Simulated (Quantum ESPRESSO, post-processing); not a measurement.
# 1T-HfSSe, 1 layer: a series in biaxial strain, part 8 of 8

Wanted: a table for 1T-HfSSe, 1 layer against biaxial strain, and what can be fitted to it.

Quantum ESPRESSO 7.5; plane-wave DFT, PBE, GBRV ultrasoft pseudopotentials.

So far. Step 9 (Relaxation with pw.x, -3 %): The relaxation lowers the energy by 10 meV an atom. Step 12 (Relaxing the ions, 3 %): The relaxation lowers the energy by 9 meV an atom.

**15. Relaxing the ions, 4 %**

Level of this step: plane-wave DFT, PBE, GBRV ultrasoft pseudopotentials (Quantum ESPRESSO 7.5).

The input, m8.relax.in:

```
&control
  prefix = 'm8.relax'
  outdir = './out'
  pseudo_dir = './pseudo'
  nstep = 40
  forc_conv_thr = 0.0003
  calculation = 'relax'
  tstress = .true.
/
&system
  ibrav = 0
  nat = 3
  ntyp = 3
  ecutwfc = 50
  ecutrho = 250
  occupations = 'smearing'
  smearing = 'fd'
  degauss = 0.002
/
&electrons
  conv_thr = 1e-09
  mixing_beta = 0.4
  electron_maxstep = 120
  mixing_mode = 'plain'
/
&ions
/
ATOMIC_SPECIES
  Se  78.9710  se_pbe_v1.uspp.F.UPF
  Hf  178.4900  hf_pbe_v1.uspp.F.UPF
  S   32.0600  s_pbe_v1.4.uspp.F.UPF
CELL_PARAMETERS angstrom
  3.86217526032000 0.00000000000000 0.00000000000000
  -1.93108763016000 3.34474188880000 0.00000000000000
  0.00000000000000 0.00000000000000 18.36212157500000
ATOMIC_POSITIONS crystal
  Se  0.666666666700 0.333333333300 0.418020281900
  Hf  0.000000000000 0.000000000000 0.506512135400
  S   0.333333333300 0.666666666700 0.582076402300
K_POINTS automatic
  12 12 1 0 0 0
```

Started as:

```console
$ OMP_NUM_THREADS=1 mpirun -n 4 pw.x -nk 4 -in m8.relax.in > m8.relax.out
```

Log:

```text
[banner, memory and clock lines left out]
Program PWSCF v.7.5 starts
[...]
Message from routine setup:
[...]
number of electrons       =        24.00
     number of Kohn-Sham states=           16
     kinetic-energy cutoff     =      50.0000  Ry
     charge density cutoff     =     250.0000  Ry
[...]
number of k points=    19  Fermi-Dirac smearing, width (Ry)=  0.0020
[...]
Dense  grid:   106987 G-vectors     FFT dimensions: (  40,  40, 180)
[...]
negative rho (up, down):  1.196E-01 0.000E+00
     Starting wfcs are   21 randomized atomic wfcs
[...]
negative rho (up, down):  1.157E-01 0.000E+00
[...]
estimated scf accuracy    <       1.17044244 Ry
[...]
negative rho (up, down):  1.152E-01 0.000E+00
[...]
estimated scf accuracy    <       0.21183957 Ry
[...]
negative rho (up, down):  1.159E-01 0.000E+00
[...]
estimated scf accuracy    <       0.02595050 Ry
[...]
negative rho (up, down):  1.168E-01 0.000E+00
[...]
estimated scf accuracy    <       0.00758939 Ry
[...]
negative rho (up, down):  1.170E-01 0.000E+00
[...]
estimated scf accuracy    <       0.00469131 Ry
[...]
negative rho (up, down):  1.173E-01 0.000E+00
[...]
estimated scf accuracy    <       0.00093937 Ry
[...]
negative rho (up, down):  1.174E-01 0.000E+00
[...]
estimated scf accuracy    <       0.00130346 Ry
[...]
negative rho (up, down):  1.174E-01 0.000E+00
[...]
estimated scf accuracy    <       0.00000308 Ry
[...]
negative rho (up, down):  1.175E-01 0.000E+00
[...]
estimated scf accuracy    <       0.00000285 Ry
[...]
negative rho (up, down):  1.175E-01 0.000E+00
[...]
estimated scf accuracy    <       0.00000018 Ry
[...]
negative rho (up, down):  1.175E-01 0.000E+00
[...]
estimated scf accuracy    <       0.00000006 Ry
[...]
negative rho (up, down):  1.175E-01 0.000E+00
[...]
estimated scf accuracy    <       0.00000003 Ry
[...]
negative rho (up, down):  1.175E-01 0.000E+00
[...]
the Fermi energy is    -1.4523 ev
!    total energy              =    -226.97872891 Ry
     estimated scf accuracy    <          8.8E-10 Ry
     smearing contrib. (-TS)   =      -0.00000000 Ry
     internal energy E=F+TS    =    -226.97872891 Ry
[...]
one-electron contribution =    -572.48965666 Ry
     hartree contribution      =     285.75345886 Ry
     xc contribution           =    -113.71705169 Ry
     ewald contribution        =     173.47452059 Ry
     convergence has been achieved in  13 iterations
     negative rho (up, down):  1.175E-01 0.000E+00
[...]
Total force =     0.035032     Total SCF correction =     0.000059
[...]
negative rho (up, down):  1.175E-01 0.000E+00
[...]
negative rho (up, down):  1.175E-01 0.000E+00
[...]
negative rho (up, down):  1.175E-01 0.000E+00
[...]
estimated scf accuracy    <       0.00007914 Ry
[...]
negative rho (up, down):  1.175E-01 0.000E+00
[...]
estimated scf accuracy    <       0.00003854 Ry
[...]
negative rho (up, down):  1.175E-01 0.000E+00
[...]
estimated scf accuracy    <       0.00000343 Ry
[...]
negative rho (up, down):  1.175E-01 0.000E+00
[...]
estimated scf accuracy    <       0.00000104 Ry
[...]
negative rho (up, down):  1.175E-01 0.000E+00
[...]
estimated scf accuracy    <       0.00000015 Ry
[...]
negative rho (up, down):  1.175E-01 0.000E+00
[...]
estimated scf accuracy    <          9.4E-09 Ry
[...]
negative rho (up, down):  1.175E-01 0.000E+00
[...]
estimated scf accuracy    <          1.3E-09 Ry
[...]
negative rho (up, down):  1.175E-01 0.000E+00
[...]
the Fermi energy is    -1.4846 ev
!    total energy              =    -226.97984227 Ry
     estimated scf accuracy    <          4.6E-11 Ry
     smearing contrib. (-TS)   =      -0.00000000 Ry
     internal energy E=F+TS    =    -226.97984227 Ry
[...]
one-electron contribution =    -574.45117997 Ry
     hartree contribution      =     286.74071558 Ry
     xc contribution           =    -113.73097990 Ry
     ewald contribution        =     174.46160203 Ry
     convergence has been achieved in   8 iterations
     negative rho (up, down):  1.175E-01 0.000E+00
[...]
Total force =     0.028520     Total SCF correction =     0.000014
[...]
negative rho (up, down):  1.175E-01 0.000E+00
[...]
WARNING: bfgs curvature condition failed, Theta= 0.983
[...]
negative rho (up, down):  1.175E-01 0.000E+00
[...]
negative rho (up, down):  1.174E-01 0.000E+00
[...]
estimated scf accuracy    <       0.00009745 Ry
[...]
negative rho (up, down):  1.174E-01 0.000E+00
[...]
estimated scf accuracy    <       0.00004552 Ry
[...]
negative rho (up, down):  1.174E-01 0.000E+00
[...]
estimated scf accuracy    <       0.00000405 Ry
[...]
negative rho (up, down):  1.174E-01 0.000E+00
[...]
estimated scf accuracy    <       0.00000128 Ry
[...]
negative rho (up, down):  1.174E-01 0.000E+00
[...]
estimated scf accuracy    <       0.00000019 Ry
[...]
negative rho (up, down):  1.174E-01 0.000E+00
[...]
estimated scf accuracy    <       0.00000001 Ry
[...]
negative rho (up, down):  1.174E-01 0.000E+00
[...]
estimated scf accuracy    <          1.6E-09 Ry
[...]
negative rho (up, down):  1.174E-01 0.000E+00
[...]
estimated scf accuracy    <          1.1E-10 Ry
[...]
negative rho (up, down):  1.174E-01 0.000E+00
[...]
the Fermi energy is    -1.5139 ev
!    total energy              =    -226.98080462 Ry
     estimated scf accuracy    <          3.5E-11 Ry
     smearing contrib. (-TS)   =      -0.00000000 Ry
     internal energy E=F+TS    =    -226.98080462 Ry
[...]
one-electron contribution =    -576.61427250 Ry
     hartree contribution      =     287.82972708 Ry
     xc contribution           =    -113.74645236 Ry
     ewald contribution        =     175.55019315 Ry
     convergence has been achieved in   9 iterations
     negative rho (up, down):  1.174E-01 0.000E+00
[...]
Total force =     0.021268     Total SCF correction =     0.000014
[...]
negative rho (up, down):  1.174E-01 0.000E+00
[...]
negative rho (up, down):  1.174E-01 0.000E+00
[...]
negative rho (up, down):  1.174E-01 0.000E+00
[...]
estimated scf accuracy    <       0.00021818 Ry
[...]
negative rho (up, down):  1.174E-01 0.000E+00
[...]
estimated scf accuracy    <       0.00009446 Ry
[...]
negative rho (up, down):  1.174E-01 0.000E+00
[...]
estimated scf accuracy    <       0.00000880 Ry
[...]
negative rho (up, down):  1.174E-01 0.000E+00
[...]
estimated scf accuracy    <       0.00000277 Ry
[...]
negative rho (up, down):  1.174E-01 0.000E+00
[...]
estimated scf accuracy    <       0.00000042 Ry
[...]
negative rho (up, down):  1.174E-01 0.000E+00
[...]
estimated scf accuracy    <       0.00000002 Ry
[...]
negative rho (up, down):  1.174E-01 0.000E+00
[...]
estimated scf accuracy    <          2.9E-09 Ry
[...]
negative rho (up, down):  1.174E-01 0.000E+00
[...]
estimated scf accuracy    <          5.2E-10 Ry
[...]
negative rho (up, down):  1.174E-01 0.000E+00
[...]
estimated scf accuracy    <          1.1E-10 Ry
[...]
negative rho (up, down):  1.174E-01 0.000E+00
[...]
the Fermi energy is    -1.4612 ev
!    total energy              =    -226.98171995 Ry
     estimated scf accuracy    <          7.5E-13 Ry
     smearing contrib. (-TS)   =      -0.00000000 Ry
     internal energy E=F+TS    =    -226.98171995 Ry
[...]
one-electron contribution =    -579.86212620 Ry
     hartree contribution      =     289.46548731 Ry
     xc contribution           =    -113.76991634 Ry
     ewald contribution        =     177.18483527 Ry
     convergence has been achieved in  10 iterations
     negative rho (up, down):  1.174E-01 0.000E+00
[...]
Total force =     0.010220     Total SCF correction =     0.000002
[...]
negative rho (up, down):  1.174E-01 0.000E+00
[...]
negative rho (up, down):  1.174E-01 0.000E+00
[...]
negative rho (up, down):  1.174E-01 0.000E+00
[...]
estimated scf accuracy    <       0.00018591 Ry
[...]
negative rho (up, down):  1.174E-01 0.000E+00
[...]
estimated scf accuracy    <       0.00007481 Ry
[...]
negative rho (up, down):  1.174E-01 0.000E+00
[...]
estimated scf accuracy    <       0.00000720 Ry
[...]
negative rho (up, down):  1.174E-01 0.000E+00
[...]
estimated scf accuracy    <       0.00000230 Ry
[...]
negative rho (up, down):  1.174E-01 0.000E+00
[...]
estimated scf accuracy    <       0.00000035 Ry
[...]
negative rho (up, down):  1.174E-01 0.000E+00
[...]
estimated scf accuracy    <       0.00000002 Ry
[...]
negative rho (up, down):  1.174E-01 0.000E+00
[...]
estimated scf accuracy    <          2.5E-09 Ry
[...]
negative rho (up, down):  1.174E-01 0.000E+00
[...]
estimated scf accuracy    <          3.6E-10 Ry
[...]
negative rho (up, down):  1.174E-01 0.000E+00
[...]
estimated scf accuracy    <          1.1E-10 Ry
[...]
negative rho (up, down):  1.174E-01 0.000E+00
[...]
the Fermi energy is    -1.5224 ev
!    total energy              =    -226.98199076 Ry
     estimated scf accuracy    <          2.9E-12 Ry
     smearing contrib. (-TS)   =      -0.00000000 Ry
     internal energy E=F+TS    =    -226.98199076 Ry
[...]
one-electron contribution =    -582.86231375 Ry
     hartree contribution      =     290.97702375 Ry
     xc contribution           =    -113.79183311 Ry
     ewald contribution        =     178.69513235 Ry
     convergence has been achieved in  10 iterations
     negative rho (up, down):  1.174E-01 0.000E+00
[...]
Total force =     0.000177     Total SCF correction =     0.000003
[...]
negative rho (up, down):  1.174E-01 0.000E+00
[...]
negative rho (up, down):  1.174E-01 0.000E+00
[...]
negative rho (up, down):  1.174E-01 0.000E+00
[...]
estimated scf accuracy    <       0.00000006 Ry
[...]
negative rho (up, down):  1.174E-01 0.000E+00
[...]
estimated scf accuracy    <       0.00000004 Ry
[...]
negative rho (up, down):  1.174E-01 0.000E+00
[...]
estimated scf accuracy    <          2.5E-09 Ry
[...]
negative rho (up, down):  1.174E-01 0.000E+00
[...]
estimated scf accuracy    <          4.4E-10 Ry
[...]
negative rho (up, down):  1.174E-01 0.000E+00
[...]
estimated scf accuracy    <          9.0E-11 Ry
[...]
negative rho (up, down):  1.174E-01 0.000E+00
[...]
the Fermi energy is    -1.5236 ev
!    total energy              =    -226.98199083 Ry
     estimated scf accuracy    <          8.3E-12 Ry
     smearing contrib. (-TS)   =      -0.00000000 Ry
     internal energy E=F+TS    =    -226.98199083 Ry
[...]
one-electron contribution =    -582.81526921 Ry
     hartree contribution      =     290.95330982 Ry
     xc contribution           =    -113.79148917 Ry
     ewald contribution        =     178.67145772 Ry
     convergence has been achieved in   6 iterations
     negative rho (up, down):  1.174E-01 0.000E+00
[...]
Total force =     0.000041     Total SCF correction =     0.000008
[...]
negative rho (up, down):  1.174E-01 0.000E+00
[...]
```

Wall time 4.4 min (4 MPI ranks of Arm Neoverse N1, shared host); peak memory 1.1 GiB.

Step by step:

| step | energy less that of the first step (eV) | largest force (eV/Å) |
| --- | --- | --- |
| 1 | 0.0000 | 0.6571 |
| 2 | -0.0151 | 0.5334 |
| 3 | -0.0282 | 0.3968 |
| 4 | -0.0407 | 0.1898 |
| 5 | -0.0444 | 0.0037 |
| 6 | -0.0444 | 0.0009 |

The atoms that moved most (Å):

| atom | dx | dy | dz | length |
| --- | --- | --- | --- | --- |
| S3 | 0.000 | 0.000 | -0.071 | 0.071 |
| Se1 | 0.000 | 0.000 | 0.067 | 0.067 |

The relaxed structure:

```xyz
3
Lattice="3.8622 0.0000 0.0000 -1.9311 3.3447 0.0000 0.0000 0.0000 18.3621" Properties=species:S:1:pos:R:3
Se    1.9311    1.1149    7.7428
Hf    0.0000    0.0000    9.3046
S     0.0000    2.2298   10.6172
```

The relaxation lowers the energy by 15 meV an atom.

Numbers from this step:

- free energy: -3088.2473 eV
- Fermi energy: -1.524 eV

**16. Ground state, 4 %**

The input, m8.scf.in:

```
&control
  prefix = 'm8.scf'
  outdir = './out'
  pseudo_dir = './pseudo'
  calculation = 'scf'
  tprnfor = .true.
  tefield = .true.
  dipfield = .true.
/
&system
  ibrav = 0
  nat = 3
  ntyp = 3
  ecutwfc = 40
  ecutrho = 200
  occupations = 'smearing'
  smearing = 'fd'
  degauss = 0.002
  edir = 3
  emaxpos = 0.97
  eopreg = 0.04
  eamp = 0.0
  nbnd = 16
/
&electrons
  conv_thr = 1e-09
  mixing_beta = 0.4
  electron_maxstep = 120
  mixing_mode = 'plain'
/
ATOMIC_SPECIES
  Se  78.9710  se_pbe_v1.uspp.F.UPF
  Hf  178.4900  hf_pbe_v1.uspp.F.UPF
  S   32.0600  s_pbe_v1.4.uspp.F.UPF
CELL_PARAMETERS angstrom
  3.86217526032000 0.00000000000000 0.00000000000000
  -1.93108763016000 3.34474188880000 0.00000000000000
  0.00000000000000 0.00000000000000 18.36212157500000
ATOMIC_POSITIONS crystal
  Se  0.666666666700 0.333333333300 0.421669684700
  Hf  0.000000000000 0.000000000000 0.506728646800
  S   0.333333333300 0.666666666700 0.578210488200
K_POINTS automatic
  12 12 1 0 0 0
```

Started as:

```console
$ OMP_NUM_THREADS=1 mpirun -n 4 pw.x -nk 4 -in m8.scf.in > m8.scf.out
```

Log:

```text
[banner, memory and clock lines left out]
Program PWSCF v.7.5 starts
[...]
number of electrons       =        24.00
     number of Kohn-Sham states=           16
     kinetic-energy cutoff     =      40.0000  Ry
     charge density cutoff     =     200.0000  Ry
[...]
number of k points=    74  Fermi-Dirac smearing, width (Ry)=  0.0020
[...]
Dense  grid:    76525 G-vectors     FFT dimensions: (  36,  36, 160)
[...]
negative rho (up, down):  1.167E-01 0.000E+00
[...]
Starting wfcs are   21 randomized atomic wfcs
[...]
negative rho (up, down):  1.125E-01 0.000E+00
[...]
estimated scf accuracy    <       1.18641830 Ry
[...]
negative rho (up, down):  1.120E-01 0.000E+00
[...]
estimated scf accuracy    <       0.20957271 Ry
[...]
negative rho (up, down):  1.123E-01 0.000E+00
[...]
estimated scf accuracy    <       0.08021726 Ry
[...]
negative rho (up, down):  1.127E-01 0.000E+00
[...]
estimated scf accuracy    <       0.06303381 Ry
[...]
negative rho (up, down):  1.133E-01 0.000E+00
[...]
estimated scf accuracy    <       0.00256485 Ry
[...]
negative rho (up, down):  1.136E-01 0.000E+00
[...]
estimated scf accuracy    <       0.00078950 Ry
[...]
negative rho (up, down):  1.137E-01 0.000E+00
[...]
estimated scf accuracy    <       0.00027839 Ry
[...]
negative rho (up, down):  1.137E-01 0.000E+00
[...]
estimated scf accuracy    <       0.00001635 Ry
[...]
negative rho (up, down):  1.137E-01 0.000E+00
[...]
estimated scf accuracy    <       0.00000038 Ry
[...]
negative rho (up, down):  1.137E-01 0.000E+00
[...]
estimated scf accuracy    <       0.00000094 Ry
[...]
negative rho (up, down):  1.137E-01 0.000E+00
[...]
estimated scf accuracy    <       0.00000016 Ry
[...]
negative rho (up, down):  1.137E-01 0.000E+00
[...]
estimated scf accuracy    <       0.00000001 Ry
[...]
negative rho (up, down):  1.137E-01 0.000E+00
[...]
Total length         33.3114 bohr
[...]
estimated scf accuracy    <          1.1E-09 Ry
[...]
negative rho (up, down):  1.137E-01 0.000E+00
[...]
Computed dipole along edir(3) :
        Dipole                0.0145 Ry au,          0.0368 Debye
        Dipole field          0.0001 Ry au,
        Potential amp.       -0.0076 Ry
        Total length         33.3114 bohr
[...]
the Fermi energy is    -1.4241 ev
!    total energy              =    -226.98144209 Ry
     estimated scf accuracy    <          2.6E-10 Ry
     smearing contrib. (-TS)   =      -0.00000000 Ry
     internal energy E=F+TS    =    -226.98144209 Ry
[...]
one-electron contribution =    -582.79987573 Ry
     hartree contribution      =     290.94177464 Ry
     xc contribution           =    -113.79480036 Ry
     ewald contribution        =     178.67145772 Ry
     electric field correction =       0.00000165 Ry
     convergence has been achieved in  14 iterations
     negative rho (up, down):  1.137E-01 0.000E+00
[...]
Total force =     0.000074     Total SCF correction =     0.000053
[...]
```

The job ended after 1.9 min (4 MPI ranks; peak memory 0.91 GiB; 7.6 min of CPU time).

This step gave:

- free energy: -3088.2398 eV
- Fermi energy: -1.424 eV
- dipole along the normal: 0.007662 e·Å
- valence top, on the run's zero: -2.086 eV
- conduction bottom, on the run's zero: -0.7674 eV
- gap by band count: 1.319 eV

**17. Ground state, 4 %**

Level of this step: plane-wave DFT, PBE, PseudoDojo fully relativistic norm-conserving pseudopotentials (Quantum ESPRESSO 7.5).

The input, m8.soc.in:

```
&control
  prefix = 'm8.soc'
  outdir = './out'
  pseudo_dir = './pseudo'
  calculation = 'scf'
  tprnfor = .true.
/
&system
  ibrav = 0
  nat = 3
  ntyp = 3
  ecutwfc = 78
  ecutrho = 312
  occupations = 'smearing'
  smearing = 'fd'
  degauss = 0.002
  noncolin = .true.
  lspinorb = .true.
  nbnd = 40
/
&electrons
  conv_thr = 1e-07
  mixing_beta = 0.4
  electron_maxstep = 120
  mixing_mode = 'plain'
/
ATOMIC_SPECIES
  Se  78.9710  Se.dojo-fr-pbe-0.4-standard.upf
  Hf  178.4900  Hf.dojo-fr-pbe-0.4-standard.upf
  S   32.0600  S.dojo-fr-pbe-0.4-standard.upf
CELL_PARAMETERS angstrom
  3.86217526032000 0.00000000000000 0.00000000000000
  -1.93108763016000 3.34474188880000 0.00000000000000
  0.00000000000000 0.00000000000000 18.36212157500000
ATOMIC_POSITIONS crystal
  Se  0.666666666700 0.333333333300 0.421669684700
  Hf  0.000000000000 0.000000000000 0.506728646800
  S   0.333333333300 0.666666666700 0.578210488200
K_POINTS automatic
  6 6 1 0 0 0
```

Started as:

```console
$ OMP_NUM_THREADS=1 mpirun -n 4 pw.x -nk 2 -in m8.soc.in > m8.soc.out
```

Log:

```text
[banner, memory and clock lines left out]
Program PWSCF v.7.5 starts
[...]
Message from routine setup:
[...]
number of electrons       =        34.00
     number of Kohn-Sham states=           40
     kinetic-energy cutoff     =      78.0000  Ry
     charge density cutoff     =     312.0000  Ry
[...]
number of k points=     7  Fermi-Dirac smearing, width (Ry)=  0.0020
[...]
Dense  grid:   149205 G-vectors     FFT dimensions: (  45,  45, 200)
[...]
negative rho (up, down):  1.110E-05 0.000E+00
     Starting wfcs are   46 randomized atomic wfcs
[...]
negative rho (up, down):  2.044E-06 0.000E+00
[...]
estimated scf accuracy    <       0.24504507 Ry
[...]
negative rho (up, down):  7.355E-07 0.000E+00
[...]
estimated scf accuracy    <       0.05240070 Ry
[...]
negative rho (up, down):  3.094E-07 0.000E+00
[...]
estimated scf accuracy    <       0.00756714 Ry
[...]
negative rho (up, down):  1.385E-07 0.000E+00
[...]
estimated scf accuracy    <       0.00329876 Ry
[...]
estimated scf accuracy    <       0.00082470 Ry
[...]
estimated scf accuracy    <       0.00017596 Ry
[...]
estimated scf accuracy    <       0.00001055 Ry
[...]
estimated scf accuracy    <       0.00000599 Ry
[...]
estimated scf accuracy    <       0.00000062 Ry
[...]
the Fermi energy is    -1.0602 ev
!    total energy              =    -377.88556666 Ry
     estimated scf accuracy    <       0.00000008 Ry
     smearing contrib. (-TS)   =      -0.00000000 Ry
     internal energy E=F+TS    =    -377.88556666 Ry
[...]
one-electron contribution =   -1261.37732025 Ry
     hartree contribution      =     626.30994386 Ry
     xc contribution           =     -83.27031250 Ry
     ewald contribution        =     340.45212223 Ry
     convergence has been achieved in  10 iterations
[...]
Total force =     0.000147     Total SCF correction =     0.001988
[...]
```

It took 2.2 min on 4 MPI ranks; peak memory 1.1 GiB; 8.8 min of CPU time.

Numbers from this step:

| Item | Value |
| --- | --- |
| free energy | -5141.3951 eV |
| Fermi energy | -1.060 eV |
| valence top, on the run's zero | -1.647 eV |
| conduction bottom, on the run's zero | -0.4728 eV |
| gap by band count | 1.174 eV |

**18. The series side by side**

The series in one table, energies over the lowest:

| biaxial strain | energy (eV) | gap along the path (eV) | upper vacuum level over the valence top of the mesh (eV) | lower vacuum level over that top (eV) | gap with spin-orbit coupling (eV) |
| --- | --- | --- | --- | --- | --- |
| -4 % | 0.1109 | 0.3058 | 5.445 | 5.395 | 0.1592 |
| -3 % | 0.0601 | 0.4614 | 5.552 | 5.519 | 0.3135 |
| -2 % | 0.0254 | 0.6082 | 5.65 | 5.637 | 0.4613 |
| -1 % | 0.0057 | 0.7461 | 5.741 | 5.747 | 0.5996 |
| 0 % | 0.0000 | 0.8759 | 5.823 | 5.851 | 0.7302 |
| 1 % | 0.0075 | 0.9979 | 5.899 | 5.947 | 0.8527 |
| 2 % | 0.0272 | 1.112 | 5.97 | 6.036 | 0.9677 |
| 3 % | 0.0585 | 1.219 | 6.032 | 6.118 | 1.075 |
| 4 % | 0.1007 | 1.319 | 6.087 | 6.195 | 1.175 |

**19. By hand**

A parabola through the energies within ±2 % has E = 65.75 eV × ε² +0.056 eV × ε; for the curvature, over A = 11.943 Å² this is 65.75 × 1/11.943 × 16.02 = 88 N/m.

**20. What came out**

| Quantity | Value |
| --- | --- |
| C11 + C12 | 88 N/m |
| gap along the path, at -4 % and at 4 % | 0.31, 1.32 eV |
| upper vacuum level over the valence top of the mesh, at -4 % and at 4 % | 5.45, 6.09 eV |
| lower vacuum level over that top, at -4 % and at 4 % | 5.39, 6.19 eV |
| gap with spin-orbit coupling, at -4 % and at 4 % | 0.16, 1.17 eV |

What this shows: The series holds 9 members; C11 + C12: 88 N/m (PBE, GBRV ultrasoft). The energy is lowest near zero strain. From -4 % to 4 % the gap along the path rises from 0.31 to 1.32 eV. From -4 % to 4 % the upper vacuum level over the valence top of the mesh rises from 5.45 to 6.09 eV. From -4 % to 4 % the lower vacuum level over that top rises from 5.39 to 6.19 eV. From -4 % to 4 % the gap with spin-orbit coupling rises from 0.16 to 1.17 eV. Semilocal gaps are too small; the 1×1 cell can't ripple over many cells under compression as a free sheet would.

[Logs are printed without paths, hosts, clocks, repeated set-up lines and the standing remarks that a program may print on its own settings, such as how far it seeks lower states.]

[Hosts, paths, dates, database ids (printed as entryN), source tags and the programs' standing remarks are cut or masked in the printed files.]

[Maps of the electrostatic potential energy from the unnamed code leave out the sawtooth potential of an applied field or a dipole correction, so their vacuum need not be flat; planar profiles and work functions include it.]
